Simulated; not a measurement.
**Screened interactions in BaReO3 (cubic perovskite) (Pm-3m)**

Aim: U, U′ and J for the Re t2g shell of BaReO3 (cubic perovskite) (Pm-3m).

Calculated with an electronic-structure code; non-magnetic LDA, then constrained RPA, plane waves, PAW.

The structure was built from a prototype and need not be the compound's stable phase.

## Step 1: The starting structure

It takes space group Pm-3m (No. 221, cubic). Conventional cell: a = 3.960 Å, b = 3.960 Å, c = 3.960 Å, α = 90.00°, β = 90.00°, γ = 90.00°. Nearest to Ba lie 12 O at 2.80 Å. Nearest to Re lie 6 O at 1.98 Å. O has 2 Re at 1.98 Å and 4 Ba at 2.80 Å nearest. Farther neighbours and most contacts between anions are not listed.

The structure was relaxed with LDA. The structure type comes from a generator and need not be one that this composition takes. The structure was generated from a model, not taken from a measurement. The runs that relaxed it are not among those shown. The program's search for lower electronic states was switched off, so nothing shows that the state found is the lowest. Spin-orbit coupling is left out unless a step names it. The default PAW set here is soft_2. Its files were made with PBE.

## Step 2: LDA bands and orbital weights

This step: DFT, LDA, plane waves, PAW.

input.yaml

```yaml
crystal:
  lattice:
    - [0.0, -3.96025645, 0.0]
    - [0.0, 0.0, 3.96025645]
    - [-3.96025645, 0.0, 0.0]
  atoms:
    - { symbol: Ba, position: [0.0, 0.0, 0.0] }
    - { symbol: Re, position: [0.5, 0.5, 0.5] }
    - { symbol: O, position: [0.5, 0.5, 0.0] }
    - { symbol: O, position: [0.5, 0.0, 0.5] }
    - { symbol: O, position: [0.0, 0.5, 0.5] }
kpoints:
  mp_grid: { grid: [8, 8, 8] }
  band_path:
    path:
      - [[0.0, 0.0, 0.0], [0.0, 0.5, 0.0], [0.5, 0.5, 0.0], [0.0, 0.0, 0.0], [0.5, 0.5, 0.5], [0.0, 0.5, 0.0]]
      - [[0.5, 0.5, 0.5], [0.5, 0.5, 0.0]]
    npoints: 10
hamiltonian:
  xc: lda
scf:
  occupations: { method: gaussian, width: 0.08 }
  n_extra_bands: 19
  max_iter: 150
  lower_state_search: "off"
output:
  eigenvalues: true
  forces: true
  stress: true
  fatbands: true
  write_density: true
  write_potential: true
  elf: true
  volumetric_format: npy
```

Run with:

```sh
$ dft run input.yaml --threads 4 --pin off --max-ram 9216MiB --backend cpu --events-out ev --progress --plain --runs-dir out
```

Numbers of over 12 decimals in the logs are rounded to 6 here.

The program printed:

```text
scf.n_extra_bands = 19 over 22 filled bands (N_el = 43.0): the run solves 41 bands
Engine: dft, aarch64-unknown-linux-gnu
Pseudopotentials: kind: paw
Pseudopotential: Ba, paw, valence charge 10, recommended cutoff 420 eV (normal), Ba.paw
Pseudopotential: Re, paw, valence charge 15, recommended cutoff 420 eV (normal), Re.paw
Pseudopotential: O, paw, valence charge 6, recommended cutoff 420 eV (normal), O.paw
Functional definition: SPW92
  exchange = slater_x
  correlation = pw_c
Crystal: 5 atoms, lattice volume = 62.111 Å³
Basis set: ecut = 420 eV, 1213 PW (Γ)
Bands: 41, of which v1, the nominal top of the filled ones, is band 22 counted from 1 (21 counted from 0)
Symmetry: 48 space group operations
Space group: Pm-3m (ITA 221), of the structure as read, at distance tolerance 4.0e-5 Å
k-points: 35 of 512
Non-local potential: Ba, projectors of the file, l = 0: 3, l = 1: 2, l = 2: 2, l = 3: 2
Non-local potential: Re, projectors of the file, l = 0: 3, l = 1: 2, l = 2: 2, l = 3: 1
Non-local potential: O, projectors of the file, l = 0: 2, l = 1: 2, l = 2: 1
PAW form: soft (Blöchl's): semilocal exchange-correlation on the pseudo side does not see the compensation charge
PAW frozen core: Ba, regenerated for the run's functional, and the local potential with it (the file was generated under x = pbe(κ = 0.804, μ = 0.219515), c = pbe(β = 0.066725))
PAW frozen core: Re, regenerated for the run's functional, and the local potential with it (the file was generated under x = pbe(κ = 0.804, μ = 0.219515), c = pbe(β = 0.066725))
PAW frozen core: O, regenerated for the run's functional, and the local potential with it (the file was generated under x = pbe(κ = 0.804, μ = 0.219515), c = pbe(β = 0.066725))
PAW one-centre angular grid: Ba, 194 points (default); XC on 64 Gauss nodes
PAW one-centre angular grid: Re, 590 points (default); XC on 64 Gauss nodes
PAW one-centre angular grid: O, 110 points (default); XC on 64 Gauss nodes
Initial density: superposition of atomic densities (neutral atoms: chi_scale 0, normalization atom), corrected by the library's trained network
Initial wavefunctions: pseudopotential atomic-orbital guess
Functional: x = slater, c = lda
SCF iter   1: F=—  HF=-18056.439174 eV  |F-HF|=—  |Δ(HF+E_count)|=         —  Δρ=1.70e-2  dr2=1.64e-1  ethr=1.77e-3  ⟨swp⟩=6.3  Hψ=7006  notcnv=0  defer=324
preconditioner: auto → Kerker (q_TF=auto, 2.566 Å⁻¹)  [metal: Δε(μ)=0.027 eV  Ē_g=16.414 eV  σ=0.080 eV  W_gap=0.19  n_scr=18 (ndim 8)  ℏωp=27.1 eV  f_vac=0.000  D(μ)=4.22/eV (n_scr^D=32)]
SCF iter   2: F=—  HF=-18056.408370 eV  |F-HF|=—  |Δ(HF+E_count)|=   3.08e-2  Δρ=8.46e-3  dr2=4.57e-2  ethr=3.81e-4  ⟨swp⟩=1.8  Hψ=1843  notcnv=0  defer=416
SCF iter   3: F=—  HF=-18056.397252 eV  |F-HF|=—  |Δ(HF+E_count)|=   1.11e-2  Δρ=1.31e-3  dr2=6.12e-4  ethr=1.06e-4  ⟨swp⟩=2.0  Hψ=1589  notcnv=0  defer=416
SCF iter   4: F=—  HF=-18056.397011 eV  |F-HF|=—  |Δ(HF+E_count)|=   2.40e-4  Δρ=3.66e-4  dr2=1.10e-4  ethr=1.42e-6  ⟨swp⟩=2.3  Hψ=1657  notcnv=0  defer=416
SCF iter   5: F=—  HF=-18056.396982 eV  |F-HF|=—  |Δ(HF+E_count)|=   2.99e-5  Δρ=1.01e-4  dr2=1.70e-5  ethr=2.55e-7  ⟨swp⟩=2.0  Hψ=1420  notcnv=0  defer=416
SCF iter   6: F=—  HF=-18056.396973 eV  |F-HF|=—  |Δ(HF+E_count)|=   8.77e-6  Δρ=2.07e-5  dr2=4.53e-7  ethr=3.95e-8  ⟨swp⟩=2.1  Hψ=1579  notcnv=0  defer=416
SCF iter   7: F=-18056.396973 eV  HF=-18056.396973 eV  |F-HF|=6.69e-10  |Δ(HF+E_count)|=   1.53e-7  Δρ=3.38e-6  dr2=5.06e-9  ethr=2.33e-10  ⟨swp⟩=17.0  Hψ=11562  notcnv=0
SCF 1 converged in 7 iterations: F = -18056.396973 eV  dr2 = 5.06e-9
  greatest PAW one-centre occupation: 0.999 electrons in one spin orbital (limit 2), on the Re atom at site 1 (counted from 0), in its partial waves of l = 0
NSCF: frozen V_eff on 62 k-points
SCF converged after 7 iterations
Free energy (F): -18056.396973 eV
Harris-Foulkes:  -18056.396973 eV  (|F-HF|=6.69e-10)
Internal energy: -18056.383551 eV  (E = F + TS)
E sigma→0 (E₀):  -18056.390262 eV
Entropy (-TS):   -0.013422 eV (-2.684 meV/atom)
Fermi energy:    15.657424 eV
--- Per-component energies (eV) ---
  E_band       = -122.326991
  E_kinetic    = 1239.679135
  E_local      = -2389.837309  (includes V_loc(G=0)·N_el)
  E_nonlocal   = 265.222261
  E_hartree    = 891.459831
  E_xc         = -787.418205
  E_vxc        = -723.080234  (∫ρ·V_xc dr)
  E_paw        = -13901.297196  (= ΣΔE_a)
  E_vpaw       = -297.238363  (= ΣTr[D̂ρ^β])
  E_aug_tail   = 0.007444  (compensation charges beyond the density's cutoff)
  E_ewald      = -3375.091867
  E_core_change = 0.892356  (= ΣΔE_core)
  E_smearing   = -0.013422  (= −TS)
  E_closure    = -0.000000  (closes the sum)
  Σ components = -18056.396973   (vs F -18056.396973, Δ=0.00e0)
--- Forces (eV/Å), atoms counted from 1 ---
  atom   1  Ba    -0.00000000     0.00000000    -0.00000000
  atom   2  Re    -0.00000000     0.00000000     0.00000000
  atom   3  O     -0.00000000     0.00000000     0.00000000
  atom   4  O     -0.00000000     0.00000000    -0.00000000
  atom   5  O     -0.00000000     0.00000000    -0.00000000
  max |Σ_I F_I| component: 7.53e-29 eV/Å
--- Stress (GPa, compression-positive) ---
        0.081924       0.000000       0.000000
        0.000000       0.081924       0.000000
        0.000000       0.000000       0.081924
  P = ⅓ Tr σ = 0.0819 GPa (0.819 kbar)
--- Band table (eV; the first three rows and the last of 35) ---
  k-point 0: bands = [... 18 lower, 11.6969, 11.6969, 12.9095, 12.9095, 12.9095, 17.0618, 17.0618, 17.3244, ... 15 higher]
  k-point 1: bands = [... 18 lower, 11.5197, 11.5197, 12.9336, 13.5093, 13.5093, 17.0673, 17.6110, 17.6123, ... 15 higher]
  k-point 2: bands = [... 18 lower, 11.2823, 11.2823, 12.9933, 14.5865, 14.5865, 17.0728, 18.3277, 18.4176, ... 15 higher]
  k-point 34: bands = [... 18 lower, 11.9690, 11.9690, 17.1911, 17.1911, 17.1911, 19.0091, 19.0091, 19.0091, ... 15 higher]
```

Run time: 3.3 s. Hardware: 4 threads of Arm Neoverse V1, shared host; peak memory 0.41 GiB; 12 s of CPU time.

The column dr2 measures how far the density is from self-consistency, as an energy; F and HF (Harris–Foulkes) agree once it is small.

This step gave:

* pressure: 0.08192 GPa

Electronic bands along the path, in eV, zero at the Fermi level:

```
    point  band 18  band 19  band 20  band 21  band 22  band 23  band 24  band 25
        Γ    -3.96    -3.96    -3.96    -2.75    -2.75    -2.75     1.40     1.40
  halfway    -5.04    -4.38    -4.38    -2.66    -1.07    -1.07     1.42     2.67
        X    -5.68    -4.61    -4.61    -2.58     0.28     0.28     1.42     3.77
  halfway    -5.07    -4.90    -4.20    -0.99     0.30     0.53     2.26     4.39
        M    -4.50    -4.50    -3.74     0.32     0.32     1.13     2.38     4.70
  halfway    -5.06    -4.76    -4.17    -1.16    -0.91    -0.49     2.15     3.45
        Γ    -3.96    -3.96    -3.96    -2.75    -2.75    -2.75     1.40     1.40
  halfway    -4.47    -4.47    -4.34    -0.32    -0.29    -0.29     4.20     4.20
        R    -3.69    -3.69    -3.69     1.53     1.53     1.53     3.35     3.35
  halfway    -4.69    -4.27    -4.24    -0.12     0.66     0.71     4.28     4.94
        X    -5.68    -4.61    -4.61    -2.58     0.28     0.28     1.42     3.77
jump to R    -3.69    -3.69    -3.69     1.53     1.53     1.53     3.35     3.35
  halfway    -4.21    -4.21    -3.71     0.85     0.85     1.33     3.65     4.85
        M    -4.50    -4.50    -3.74     0.32     0.32     1.13     2.38     4.70
```

Of the projections kept (Re 5d, O 2p), the largest for each band there; the rest of the weight can lie on other orbitals:

| point | band 18 | band 19 | band 20 | band 21 | band 22 | band 23 | band 24 | band 25 |
| --- | --- | --- | --- | --- | --- | --- | --- | --- |
| Γ | O 2p 0.95 | O 2p 0.95 | O 2p 0.95 | Re 5d 0.97 | Re 5d 0.97 | Re 5d 0.97 | Re 5d 0.69 | Re 5d 0.69 |
| X | O 2p 0.83 | O 2p 0.97 | O 2p 0.97 | Re 5d 0.99 | Re 5d 0.65 | Re 5d 0.65 | Re 5d 0.77 | Re 5d 0.49 |
| M | O 2p 0.90 | O 2p 0.90 | O 2p 0.99 | Re 5d 0.65 | Re 5d 0.65 | Re 5d 0.61 | Re 5d 0.63 | O 2p 0.10 |
| Γ | O 2p 0.95 | O 2p 0.95 | O 2p 0.95 | Re 5d 0.97 | Re 5d 0.97 | Re 5d 0.97 | Re 5d 0.69 | Re 5d 0.69 |
| R | O 2p 0.99 | O 2p 0.99 | O 2p 0.99 | Re 5d 0.61 | Re 5d 0.61 | Re 5d 0.61 | - | - |
| X | O 2p 0.83 | O 2p 0.97 | O 2p 0.97 | Re 5d 0.99 | Re 5d 0.65 | Re 5d 0.65 | Re 5d 0.77 | Re 5d 0.49 |

Electrostatic potential energy in the ac plane at fractional y = 0.500, with atoms of Re and O within 0.2 Å of it. With pseudopotentials it is smooth inside the atoms' cores, unlike the true potential.

Ten even steps from '_' (-57 eV) to '@' (17 eV), each cell a mean:
```
@@@@@@@@@@**--::==##@@@@@@@@
@@@@@@@@@@%%**++**@@@@@@@@@@
@@@@@@@@@@@@%%%%%%@@@@@@@@@@
@@@@@@@@@@##******%%@@@@@@@@
**##@@@@##==::::--++%%@@@@##
--==##%%++::______--**%%**==
..--**%%==..______::**%%++::
::==##%%++..______::**%%**--
++**%%%%##--....::==##@@%%**
@@@@@@@@%%##++==++##@@@@@@@@
@@@@@@@@@@%%%%%%%%@@@@@@@@@@
@@@@@@@@@@%%##**##@@@@@@@@@@
@@@@@@@@@@**==--==##@@@@@@@@
@@@@@@@@@@++::..--**@@@@@@@@
```
Columns run along a (4.0 Å; values clipped at the 3rd and 97th percentile), rows up along c (4.0 Å). Atoms in or near the plane, at fractional coordinates: Re at (0.50, 0.50), O at (0.50, 0.00), O at (0.00, 0.50).

ELF in the ac plane at fractional y = 0.500, with atoms of Re and O within 0.2 Å of it. It is the smooth field of the valence electrons, not physical close to the nuclei.

Ten even steps from '0' (0.01) to '9' (0.81), each cell a mean:
```
00048986897200
00026999985100
32112455542112
87312222221257
99733676752489
79833887872598
37943764762596
68943886872598
99733787862499
98422333332268
43112344331124
10014799873100
00038987997200
00149963798300
```
Columns run along a (4.0 Å), rows up along c (4.0 Å). Atoms in or near the plane, at fractional coordinates: Re at (0.50, 0.50), O at (0.50, 0.00), O at (0.00, 0.50).

## Step 3: Constrained RPA: Re t2g, bands v2 to c1, 4×4×4 mesh, medium accuracy

Constrained RPA screens the interaction with every transition except those inside the target bands, which a later many-body model would treat itself.

This step: constrained RPA on LDA, plane waves, PAW.

input.yaml, the sections that differ from step 2:

```yaml
kpoints:
  mp_grid: { grid: [8, 8, 8] }
output:
  crpa:
    kmesh: [4, 4, 4]
    target_bands: [v2, c1]
    projections: [{ species: Re, l: d, shell: 5, orbitals: [dxz, dyz, dxy] }]
  local_orbitals:
    kmesh: [8, 8, 8]
    orbitals: [{ species: Re, l: d, shell: 5, orbitals: [dxz, dyz, dxy] }]
    window: { bands: [v2, c1] }
    seedname: lo
# crystal, hamiltonian, scf: as in step 2
```

The program printed:

```text
[...]
Crystal: 5 atoms, lattice volume = 62.111 Å³
Basis set: ecut = 420 eV, 1213 PW (Γ)
Bands: 41, of which v1, the nominal top of the filled ones, is band 22 counted from 1 (21 counted from 0)
Symmetry: 48 space group operations
[...]
k-points: 35 of 512
[...]
SCF iter   1: F=—  HF=-18056.439171 eV  |F-HF|=—  |Δ(HF+E_count)|=         —  Δρ=1.70e-2  dr2=1.64e-1  ethr=1.77e-3  ⟨swp⟩=6.3  Hψ=7006  notcnv=0  defer=324
[...]
SCF iter   7: F=-18056.396973 eV  HF=-18056.396973 eV  |F-HF|=7.42e-10  |Δ(HF+E_count)|=   1.52e-7  Δρ=3.39e-6  dr2=5.13e-9  ethr=2.33e-10  ⟨swp⟩=10.9  Hψ=7642  notcnv=0
SCF 1 converged in 7 iterations: F = -18056.396973 eV  dr2 = 5.13e-9
[...]
NSCF: frozen V_eff on 38 k-points
[...]
cRPA screening: q 1/64
cRPA screening: q 2/64
cRPA screening: q 8/64 (q-point 3)
cRPA screening: q 11/64 (q-point 6)
cRPA screening: q 23/64 (q-point 7)
cRPA screening: q 35/64 (q-point 11)
cRPA screening: q 38/64 (q-point 22)
cRPA screening: q 46/64 (q-point 23)
cRPA screening: q 58/64 (q-point 27)
cRPA screening: q 64/64 (q-point 43)
SCF converged after 7 iterations
Free energy (F): -18056.396973 eV
[...]
Internal energy: -18056.383551 eV  (E = F + TS)
E sigma→0 (E₀):  -18056.390262 eV
Entropy (-TS):   -0.013422 eV (-2.684 meV/atom)
Fermi energy:    15.657424 eV
[...]
--- Band table (eV; the first three rows and the last of 35) ---
  k-point 0: bands = [... 18 lower, 11.6969, 11.6969, 12.9095, 12.9095, 12.9095, 17.0618, 17.0618, 17.3244, ... 15 higher]
  k-point 1: bands = [... 18 lower, 11.5197, 11.5197, 12.9336, 13.5093, 13.5093, 17.0673, 17.6110, 17.6123, ... 15 higher]
  k-point 2: bands = [... 18 lower, 11.2823, 11.2823, 12.9933, 14.5865, 14.5865, 17.0728, 18.3277, 18.4176, ... 15 higher]
  k-point 34: bands = [... 18 lower, 11.9690, 11.9690, 17.1911, 17.1911, 17.1911, 19.0091, 19.0091, 19.0091, ... 15 higher]
--- cRPA (band scheme, projected local orbitals): target bands 21..23 (1-based), 3 Wannier function(s), 4×4×4 mesh, 46 bands' worth read of 51 solved, ecut_chi 136.0 eV, v(q+G=0) probe_charge, pair densities all_electron ---
  bands read: the sum over 46 bands ends inside a degenerate multiplet in 7 slots, whose members it reads at an even weight; the widest, k=42: bands 46 to 48 (counted from 1) at 1/3 each
  χ-basis size per q: N_G = 208..251
  window electrons = 3.0000, filled by tetrahedron_uncorrected; constrained ε̄⁻¹(q = 0, 0) head = 0.180030; min gauge Gram eig = 0.6087
  Kanamori averages over each shell's own Wannier functions (sites counted from 0, functions from 1):
    Site 1, 5D, 3 of 5 d orbitals (Wannier functions 1, 2, 3; wannier90's mr 2, 3, 5):
      screened: U = 2.7326 eV, U' = 2.1643 eV, J = 0.2625 eV
      screened, to within: U = 4.3e-3 eV, U' = 4.3e-3 eV, J = 4.6e-4 eV
      bare: V = 10.8684 eV, V' = 9.9959 eV, J = 0.3713 eV
  Hermiticity witness max|P − P†| over intra, direct and exchange elements: 1.78e-15 eV (screened), 1.82e-19 eV (bare)
  Reality witness max|Im| over intra, direct and exchange elements: 1.75e-19 eV (screened), 1.32e-19 eV (bare)
```

Elapsed: 29 s, on 4 threads; peak memory 0.58 GiB; 1.8 min of CPU time.

Numbers from this step:

```yaml
u: 2.733 eV
u_prime_inter_orbital: 2.164 eV
j: 0.2625 eV
bare_v: 10.87 eV
bare_j: 0.3713 eV
stated_bound_on_u: 0.004294 eV
u_over_bare_v: 0.2514
electrons_in_the_window: 3.000
head_of_the_constrained_inverse_dielectric_matrix: 0.1800
least_eigenvalue_of_the_projection_s_overlap: 0.6087
target_functions: 3
bands_in_the_sums: 46
r_m_s_miss_of_the_model_bands: 0.002416 eV
width_of_the_target_bands: 4.282 eV
weight_of_the_projected_orbitals_in_the_window: 0.7028
```

On the Re t2g shell, screening brings the on-site interaction from 10.9 eV down to U = 2.73 eV.

Kanamori averages over each shell's functions. Crpa shells, by row:

```
site  element  shell  orbitals  U (eV)  U' (eV)  J (eV)  bare V (eV)  bare V' (eV)  bare J (eV)  bound on U (eV)
   2       Re     5D         3   2.733    2.164  0.2625        10.87         9.996       0.3713         0.004294
```

Density-density elements U_iijj, eV. U matrix, by row:

```
orbital  Re2 dxz  Re2 dyz  Re2 dxy
Re2 dxz    2.733    2.164    2.164
Re2 dyz    2.164    2.733    2.164
Re2 dxy    2.164    2.164    2.733
```

Exchange elements U_ijji, eV. J matrix, by row:

| orbital | Re2 dxz | Re2 dyz | Re2 dxy |
| --- | --- | --- | --- |
| Re2 dxz | - | 0.263 | 0.263 |
| Re2 dyz | 0.263 | - | 0.263 |
| Re2 dxy | 0.263 | 0.263 | - |

Projected local orbitals of the target window. Electronic bands along the path, in eV, zero at the Fermi level; # counts the bands kept:

```csv
point,#1,#2,#3
Γ,-2.75,-2.75,-2.75
halfway,-2.66,-1.07,-1.07
X,-2.58,0.28,0.28
halfway,-0.99,0.30,0.53
M,0.32,0.32,1.13
halfway,-1.16,-0.91,-0.49
Γ,-2.75,-2.75,-2.75
halfway,-0.32,-0.29,-0.29
R,1.53,1.53,1.53
halfway,-0.12,0.66,0.71
X,-2.58,0.28,0.28
jump to R,1.53,1.53,1.53
halfway,0.85,0.85,1.33
M,0.32,0.32,1.13
```

The same for Kohn-Sham, solved directly:

```csv
point,#1,#2,#3
Γ,-2.75,-2.75,-2.75
X,-2.58,0.28,0.28
M,0.32,0.32,1.13
Γ,-2.75,-2.75,-2.75
R,1.53,1.53,1.53
X,-2.58,0.28,0.28
R,1.53,1.53,1.53
M,0.32,0.32,1.13
```

The first set of electronic bands as a text plot (rows in eV):

```
    1.4 |                                    ****         ***
    1.3 |                                        *         * **
    1.1 |              **                   *     *         *  **
    0.9 |            **                           **         *
    0.7 |           *    *                 *        *
    0.6 |                                            *        *
    0.4 |         ******  *                        *  ***      **
    0.2 |      ***      **               **             **
    0.0 |             *  * **
   -0.2 |            *    *                         *
   -0.3 |     *           *             *
   -0.5 |           *      ***
   -0.7 |    *             **                        *
   -0.9 |                    *         *
   -1.1 |   *                 *        *
   -1.2 |                    *
   -1.4 |          *          *      **               *
   -1.6 |                     **     **
   -1.8 |         *            *
   -1.9 |  *                   *    *                  *
   -2.1 |                       *   *
   -2.3 | *                     *                       *
   -2.5 |        *               * *
   -2.7 |********                **                      *
         Γ      X      M          Γ            R        X|R     M
```

Onsite levels, by row:

| orbital | level less Fermi level (eV) |
| --- | --- |
| Re2 dxz | -0.2073 |
| Re2 dyz | -0.2073 |
| Re2 dxy | -0.2073 |

Largest distinct elements between sites. Hoppings, by row:

```
   from       to     cell  distance (Å)   t (eV)
Re2 dxz  Re2 dxz   0 -1 0          3.96  -0.4578
Re2 dyz  Re2 dyz  -1 -1 0         5.601  -0.1161
Re2 dxz  Re2 dxz   -1 0 0          3.96  -0.0577
Re2 dxy  Re2 dxy    0 0 2         7.921   0.0163
Re2 dxy  Re2 dxy    2 0 1         8.855  -0.0148
Re2 dxy  Re2 dxy  0 -1 -1         5.601   0.0107
Re2 dxy  Re2 dyz   -1 1 1         6.859  -0.0103
Re2 dyz  Re2 dyz    2 2 0          11.2  -0.0086
Re2 dxz  Re2 dxy    1 1 0         5.601   -0.008
Re2 dyz  Re2 dyz    1 1 1         6.859  -0.0069
Re2 dxy  Re2 dxy  0 -1 -2         8.855   0.0063
Re2 dyz  Re2 dyz    0 3 0         11.88  -0.0048
```

[end of part 1 of 2]

[Paths, hosts, dates, memory and timing lines, banners, echoed tables and standing remarks are left out of the program output.]

[Logs are printed without paths, hosts, clocks, repeated set-up lines and the standing remarks that a program may print on its own settings, such as how far it seeks lower states.]

[Runs of the session that timed out or met a known fault of the program may be left out.]

[Hosts, paths, dates, database ids (printed as entryN), source tags and the programs' standing remarks are cut or masked in the printed files.]
